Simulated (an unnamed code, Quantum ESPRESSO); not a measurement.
# Cl-GaAs-Cl chair, 1 layer in a field-effect set-up, part 2 of 8

How rigid are the bands of Cl-GaAs-Cl chair, 1 layer under field-effect doping?

Quantum ESPRESSO 7.5; plane-wave DFT, PBE, GBRV ultrasoft pseudopotentials; geometry by the unnamed code with PAW datasets.

So far: Set-up; Geometry from the unnamed code.

### Step 3. Self-consistent run: neutral sheet, no gate

The neutral sheet is the reference for densities and bands.

Level of this step: plane-wave DFT, PBE, GBRV ultrasoft pseudopotentials (Quantum ESPRESSO 7.5).

File g0.in:

```
&control
  prefix = 'g0'
  outdir = './out'
  pseudo_dir = './pseudo'
  calculation = 'scf'
  tprnfor = .true.
  tefield = .true.
  dipfield = .true.
/
&system
  ibrav = 0
  nat = 4
  ntyp = 3
  ecutwfc = 40
  ecutrho = 200
  occupations = 'smearing'
  smearing = 'fd'
  degauss = 0.004
  edir = 3
  emaxpos = 0.200818
  eopreg = 0.01
  eamp = 0.0
  nbnd = 25
/
&electrons
  conv_thr = 1e-07
  mixing_beta = 0.4
  electron_maxstep = 120
  mixing_mode = 'local-TF'
/
ATOMIC_SPECIES
  Cl  35.4500  cl_pbe_v1.4.uspp.F.UPF
  As  74.9216  as_pbe_v1.uspp.F.UPF
  Ga  69.7230  ga_pbe_v1.4.uspp.F.UPF
CELL_PARAMETERS angstrom
  4.18528621399093 0.00000000000000 0.00000000000000
  -2.09264310699547 3.62456418342494 0.00000000000000
  0.00000000000000 0.00000000000000 27.25333333330000
ATOMIC_POSITIONS crystal
  Cl  0.666666666667 0.333333333333 0.406215306422
  As  0.666666666667 0.333333333333 0.486689393581
  Ga  0.333333333333 0.666666666667 0.513320543030
  Cl  0.333333333333 0.666666666667 0.592673974167
K_POINTS automatic
  12 12 1 0 0 0
```

The run is started by

```sh
$ OMP_NUM_THREADS=1 mpirun -n 4 pw.x -nk 4 -in g0.in > g0.out
```

The log of the run:

```text
Program PWSCF v.7.5 starts
[citation notice left out]

     Parallel version (MPI & OpenMP), running on       4 processor cores
     Number of MPI processes:                 4
     Threads/MPI process:                     1

     MPI processes distributed on     1 nodes
[...]
Current dimensions of program PWSCF are:
     Max number of different atomic species (ntypx) = 10
     Max number of k-points (npk) =  40000
     Max angular momentum in pseudopotentials (lmaxx) =  4
     Presently no symmetry can be used with electric field

     K-points division:     npool     =       4
     Subspace diagonalization in iterative solution of the eigenvalue problem:
     a serial algorithm will be used

     G-vector sticks info
     --------------------
     sticks:   dense  smooth     PW     G-vecs:    dense   smooth      PW
     Sum         859     685    211               133221    95271   16923

     Using Slab Decomposition

     bravais-lattice index     =            0
     lattice parameter (alat)  =       7.9090  a.u.
     unit-cell volume          =    2789.9549 (a.u.)^3
     number of atoms/cell      =            4
     number of atomic types    =            3
     number of electrons       =        38.00
     number of Kohn-Sham states=           25
     kinetic-energy cutoff     =      40.0000  Ry
     charge density cutoff     =     200.0000  Ry
     scf convergence threshold =      1.0E-07
     mixing beta               =       0.4000
     number of iterations used =            8  local-TF  mixing
     Exchange-correlation=  SLA  PW   PBX  PBC
                           (   1   4   3   4   0   0   0)

     celldm(1)=   7.909045  celldm(2)=   0.000000  celldm(3)=   0.000000
     celldm(4)=   0.000000  celldm(5)=   0.000000  celldm(6)=   0.000000

     crystal axes: (cart. coord. in units of alat)
               a(1) = (   1.000000   0.000000   0.000000 )
               a(2) = (  -0.500000   0.866025   0.000000 )
               a(3) = (   0.000000   0.000000   6.511701 )

     reciprocal axes: (cart. coord. in units 2 pi/alat)
               b(1) = (  1.000000  0.577350 -0.000000 )
               b(2) = (  0.000000  1.154701  0.000000 )
               b(3) = (  0.000000 -0.000000  0.153570 )

     PseudoPot. # 1 for Cl read from file:
     ./pseudo/cl_pbe_v1.4.uspp.F.UPF
     Pseudo is Ultrasoft + core correction, Zval =  7.0
     Generated by new atomic code, or converted to UPF format
     Using radial grid of  909 points,  6 beta functions with:
                l(1) =   0
                l(2) =   0
                l(3) =   1
                l(4) =   1
                l(5) =   2
                l(6) =   2
     Q(r) pseudized with  8 coefficients,  rinner =    1.300   1.300   1.300
                                                       1.300   1.300

     PseudoPot. # 2 for As read from file:
     ./pseudo/as_pbe_v1.uspp.F.UPF
     Pseudo is Ultrasoft + core correction, Zval =  5.0
     Generated by new atomic code, or converted to UPF format
     Using radial grid of  875 points,  6 beta functions with:
                l(1) =   0
                l(2) =   0
                l(3) =   1
                l(4) =   1
                l(5) =   2
                l(6) =   2
     Q(r) pseudized with  8 coefficients,  rinner =    1.300   1.300   1.300
                                                       1.300   1.300

     PseudoPot. # 3 for Ga read from file:
     ./pseudo/ga_pbe_v1.4.uspp.F.UPF
     Pseudo is Ultrasoft + core correction, Zval = 19.0
     Generated by new atomic code, or converted to UPF format
     Using radial grid of  871 points,  6 beta functions with:
                l(1) =   0
                l(2) =   0
                l(3) =   1
                l(4) =   1
                l(5) =   2
                l(6) =   2
     Q(r) pseudized with  8 coefficients,  rinner =    1.250   1.250   1.250
                                                       1.250   1.250

     atomic species   valence    mass     pseudopotential
     Cl                7.00    35.45000     Cl( 1.00)
     As                5.00    74.92160     As( 1.00)
     Ga               19.00    69.72300     Ga( 1.00)

     No symmetry found

   Cartesian axes

     site n.     atom                  positions (alat units)
         1        Cl     tau(   1) = (   0.5000000   0.2886751   2.6451527  )
         2        As     tau(   2) = (   0.5000000   0.2886751   3.1691759  )
         3        Ga     tau(   3) = (  -0.0000000   0.5773503   3.3425900  )
         4        Cl     tau(   4) = (  -0.0000000   0.5773503   3.8593158  )

     number of k points=    74  Fermi-Dirac smearing, width (Ry)=  0.0040
                       cart. coord. in units 2pi/alat
        k(    1) = (   0.0000000   0.0000000   0.0000000), wk =   0.0138889
        k(    2) = (   0.0000000   0.0962250   0.0000000), wk =   0.0277778
        k(    3) = (   0.0000000   0.1924501   0.0000000), wk =   0.0277778
        k(    4) = (   0.0000000   0.2886751   0.0000000), wk =   0.0277778
        k(    5) = (   0.0000000   0.3849002   0.0000000), wk =   0.0277778
        k(    6) = (   0.0000000   0.4811252   0.0000000), wk =   0.0277778
        k(    7) = (   0.0000000  -0.5773503   0.0000000), wk =   0.0138889
        k(    8) = (   0.0833333   0.0481125   0.0000000), wk =   0.0277778
        k(    9) = (   0.0833333   0.1443376   0.0000000), wk =   0.0277778
        k(   10) = (   0.0833333   0.2405626   0.0000000), wk =   0.0277778
[...]
k(   74) = (  -0.5000000  -0.8660254   0.0000000), wk =   0.0138889

     Dense  grid:   133221 G-vectors     FFT dimensions: (  36,  36, 240)

     Smooth grid:    95271 G-vectors     FFT dimensions: (  32,  32, 216)

     Initial potential from superposition of free atoms

     starting charge      36.9997, renormalised to      38.0000

     negative rho (up, down):  3.265E-02 0.000E+00

     Adding external electric field

     Computed dipole along edir(3) :
        Dipole                0.4555 Ry au,          1.1578 Debye
        Dipole field          0.0021 Ry au,

        Potential amp.       -0.2092 Ry
        Total length         50.9863 bohr

     Starting wfcs are   24 randomized atomic wfcs +    1 random wfcs

     Self-consistent Calculation

     iteration #  1     ecut=    40.00 Ry     beta= 0.40
[...]
total energy              =    -522.37700166 Ry
     estimated scf accuracy    <       0.00032642 Ry

     iteration #  9     ecut=    40.00 Ry     beta= 0.40
[...]
negative rho (up, down):  2.823E-02 0.000E+00

[...]
Dipole               -0.2158 Ry au,         -0.5485 Debye
[...]
total energy              =    -522.37695521 Ry
     estimated scf accuracy    <       0.00023677 Ry

     iteration # 10     ecut=    40.00 Ry     beta= 0.40
[...]
negative rho (up, down):  2.822E-02 0.000E+00

[...]
Dipole               -0.2007 Ry au,         -0.5102 Debye
[...]
total energy              =    -522.37696185 Ry
     estimated scf accuracy    <       0.00018366 Ry

     iteration # 11     ecut=    40.00 Ry     beta= 0.40
[...]
negative rho (up, down):  2.883E-02 0.000E+00

[...]
Dipole               -0.1728 Ry au,         -0.4393 Debye
[...]
total energy              =    -522.37693280 Ry
     estimated scf accuracy    <       0.00008277 Ry

     iteration # 12     ecut=    40.00 Ry     beta= 0.40
[...]
negative rho (up, down):  2.861E-02 0.000E+00

[...]
Dipole               -0.1577 Ry au,         -0.4008 Debye
[...]
total energy              =    -522.37694314 Ry
     estimated scf accuracy    <       0.00002280 Ry

     iteration # 13     ecut=    40.00 Ry     beta= 0.40
[...]
negative rho (up, down):  2.861E-02 0.000E+00

[...]
Dipole               -0.1538 Ry au,         -0.3910 Debye
[...]
total energy              =    -522.37694740 Ry
     estimated scf accuracy    <       0.00000638 Ry

     iteration # 14     ecut=    40.00 Ry     beta= 0.40
[...]
negative rho (up, down):  2.852E-02 0.000E+00

[...]
Dipole               -0.1505 Ry au,         -0.3825 Debye
[...]
total energy              =    -522.37695256 Ry
     estimated scf accuracy    <       0.00000383 Ry

     iteration # 15     ecut=    40.00 Ry     beta= 0.40
[...]
negative rho (up, down):  2.857E-02 0.000E+00

[...]
Dipole               -0.1488 Ry au,         -0.3783 Debye
[...]
total energy              =    -522.37695370 Ry
     estimated scf accuracy    <       0.00000088 Ry

     iteration # 16     ecut=    40.00 Ry     beta= 0.40
[...]
negative rho (up, down):  2.860E-02 0.000E+00

[...]
Dipole               -0.1478 Ry au,         -0.3757 Debye
[...]
total energy              =    -522.37695412 Ry
     estimated scf accuracy    <       0.00000045 Ry

     iteration # 17     ecut=    40.00 Ry     beta= 0.40
[...]
negative rho (up, down):  2.864E-02 0.000E+00

[...]
Dipole               -0.1467 Ry au,         -0.3730 Debye
[...]
total energy              =    -522.37695418 Ry
     estimated scf accuracy    <       0.00000017 Ry

     iteration # 18     ecut=    40.00 Ry     beta= 0.40
[...]
negative rho (up, down):  2.867E-02 0.000E+00

[...]
Dipole               -0.1464 Ry au,         -0.3722 Debye
[...]
End of self-consistent calculation

          k = 0.0000 0.0000 0.0000 ( 11809 PWs)   bands (ev):

   -98.1549 -98.1549 -98.1292 -19.5962 -19.1352 -18.5586 -18.5586 -18.4962
   -18.4962 -17.8426 -15.1114  -9.5545  -7.3296  -6.7251  -6.7251  -5.6462
    -5.6462  -4.2209  -4.2209  -3.4852  -2.0624   0.3884   0.3884   1.4293
     2.0121

          k = 0.0000 0.0962 0.0000 ( 11819 PWs)   bands (ev):

   -98.1549 -98.1549 -98.1292 -19.5891 -19.1331 -18.5601 -18.5571 -18.4965
   -18.4962 -17.8320 -15.0713  -9.5594  -7.3752  -6.8681  -6.7554  -5.7330
    -5.6695  -4.7581  -4.2878  -2.8229  -2.0113   0.2927   0.5991   1.5304
     2.0685

          k = 0.0000 0.1925 0.0000 ( 11882 PWs)   bands (ev):

   -98.1552 -98.1550 -98.1292 -19.5699 -19.1274 -18.5637 -18.5528 -18.4976
   -18.4964 -17.8033 -14.9547  -9.5919  -7.6069  -7.1473  -6.8389  -5.9388
    -5.7320  -5.3033  -4.4447  -2.0949  -1.8735   0.3361   1.1629   1.7646
     2.1219

          k = 0.0000 0.2887 0.0000 ( 11894 PWs)   bands (ev):

   -98.1552 -98.1550 -98.1291 -19.5436 -19.1196 -18.5681 -18.5471 -18.4990
   -18.4964 -17.7642 -14.7749  -9.7099  -8.0567  -7.3115  -6.9540  -6.1524
    -5.8140  -5.6720  -4.6153  -1.9094  -1.6690   0.8785   1.9039   1.9122
     2.3041

          k = 0.0000 0.3849 0.0000 ( 11912 PWs)   bands (ev):

   -98.1553 -98.1551 -98.1291 -19.5176 -19.1118 -18.5719 -18.5415 -18.5004
   -18.4963 -17.7253 -14.5631  -9.9698  -8.3929  -7.4305  -7.0694  -6.3109
    -5.9265  -5.8920  -4.7522  -2.0057  -1.4983   1.0525   2.5170   2.6001
     2.8021

          k = 0.0000 0.4811 0.0000 ( 11922 PWs)   bands (ev):

   -98.1554 -98.1551 -98.1291 -19.4987 -19.1062 -18.5743 -18.5376 -18.5014
   -18.4960 -17.6969 -14.3788 -10.2696  -8.5297  -7.5204  -7.1536  -6.4039
    -6.0805  -5.9464  -4.8375  -2.1245  -1.3649   0.8349   2.9913   3.1213
     3.4173

[...]
the Fermi energy is    -3.8152 ev

!    total energy              =    -522.37695424 Ry
     estimated scf accuracy    <       0.00000007 Ry
     smearing contrib. (-TS)   =      -0.00000210 Ry
     internal energy E=F+TS    =    -522.37695214 Ry

     The total energy is F=E-TS. E is the sum of the following terms:
     one-electron contribution =   -2275.88939828 Ry
     hartree contribution      =    1138.83356132 Ry
     xc contribution           =     -98.87623607 Ry
     ewald contribution        =     713.55502431 Ry
     electric field correction =       0.00009658 Ry

     convergence has been achieved in  18 iterations

     negative rho (up, down):  2.867E-02 0.000E+00

     Forces acting on atoms (cartesian axes, Ry/au):

     atom    1 type  1   force =     0.00000012    0.00000020   -0.00425075
     atom    2 type  2   force =    -0.00000010   -0.00000007    0.00444720
     atom    3 type  3   force =     0.00000007   -0.00000044   -0.00113971
     atom    4 type  1   force =    -0.00000009    0.00000032    0.00094326

     Total force =     0.006327     Total SCF correction =     0.002352
     SCF correction compared to forces is large: reduce conv_thr to get better values

[...]
=------------------------------------------------------------------------------=
   JOB DONE.
=------------------------------------------------------------------------------=
[key lines of the parts left out:]
Dipole field         -0.0007 Ry au,
```

Read from the output:

- free energy: -7107.3005 eV
- Fermi energy: -3.815 eV
- dipole along the normal: -0.07749 e·Å
- valence top, on the run's zero: -4.221 eV
- conduction bottom, on the run's zero: -3.485 eV
- gap by band count: 0.7357 eV

The run needed 18 iterations to bring the estimated error under 1e-07 Ry.

### Step 4. Valence density

plot_num = 0 writes the valence density.

File g0.rho.in:

```
&inputpp
  prefix = 'g0'
  outdir = './out'
  filplot = 'g0.rho.dat'
  plot_num = 0
/
```

The run is started by

```sh
$ OMP_NUM_THREADS=1 mpirun -n 4 pp.x -in g0.rho.in > g0.rho.out
```

The log of the run:

```text
[banner, memory and clock lines left out]
Program POST-PROC v.7.5 starts

          URL

     ./out/g0.save/

     IMPORTANT: XC functional enforced from input :
     Exchange-correlation= PBE
                           (   1   4   3   4   0   0   0)
     Any further DFT definition will be discarded
     Please, verify this is what you really want

     negative rho (up, down):  2.867E-02 0.000E+00

     Adding external electric field

     Computed dipole along edir(3) :
        Dipole               -0.1464 Ry au,         -0.3722 Debye
        Dipole field         -0.0007 Ry au,

        Potential amp.        0.0673 Ry
        Total length         50.9863 bohr

     Calling punch_plot, plot_num =   0
     Writing data to file  g0.rho.dat
     Message from routine chdens:
     namelist plot not found or invalid, exiting
```

This step gave:

```
electrons by integration : 38.00 e
```

The valence density, planar mean oscillates, so the rows of the table below give means over windows of 1 Å about each position, cut where the curve ends. Its maxima inside the range that stand out by 2 % of the span (Å: e/Å³): 10.9: 0.316, 14.0: 2.00, 16.0: 0.311. Its minima: 12.3: 0.109, 15.0: 0.103.

Mean over planes. Valence density, planar mean against z; means over each step:

z (Å), valence density, planar mean (e/Å³) and a bar:
```
        8       0.00 
        9       0.00 
       10       0.07 ##
       11       0.29 #######
       12       0.15 ####
       13       0.24 ######
       14       1.18 ##############################
       15       0.15 ####
       16       0.29 #######
       17       0.12 ###
       18       0.00 
       19       0.00
```

Valence density in the ca plane at fractional y = 0.333, with atoms of Cl and As within 0.2 Å of it. It is the smooth field of the valence electrons, not physical close to the nuclei.

Ten steps, logarithmic in the rise over the least value, from '0' (0.0 e/Å³) to '9' (1.6 e/Å³), each cell a mean:
```
00000000000000012467655566765322333210000000
00000000000000024689986677776421121100000000
00000000000000025899998767776421111000000000
00000000000000025896898769876421110000000000
00000000000000025799998776676421111000000000
00000000000000013689876677775422222110000000
00000000000000012456654456665333333210000000
00000000000000001233332345554334454321000000
00000000000000000111111234554434555431000000
00000000000000000111111234554434555421000000
00000000000000001233332345554333444321000000
```
Columns run along c (16.0 Å, from fractional 0.15 to 0.74 of the cell), rows up along a (4.2 Å). Atoms in or near the plane, at fractional coordinates: Cl at (0.41, 0.67), As at (0.49, 0.67).

### Step 5. Potential by pp.x

The neutral sheet's potential is written as the reference.

File g0.pot.in:

```
&inputpp
  prefix = 'g0'
  outdir = './out'
  filplot = 'g0.pot.dat'
  plot_num = 11
/
```

The run is started by

```sh
$ OMP_NUM_THREADS=1 mpirun -n 4 pp.x -in g0.pot.in > g0.pot.out
```

(Part 2 of 8 ends here.)

[Logs are printed without paths, hosts, clocks, repeated set-up lines and the standing remarks that a program may print on its own settings, such as how far it seeks lower states.]

[Hosts, paths, dates, database ids (printed as entryN), source tags and the programs' standing remarks are cut or masked in the printed files.]

[Maps of the electrostatic potential energy from the unnamed code leave out the sawtooth potential of an applied field or a dipole correction, so their vacuum need not be flat; planar profiles and work functions include it.]
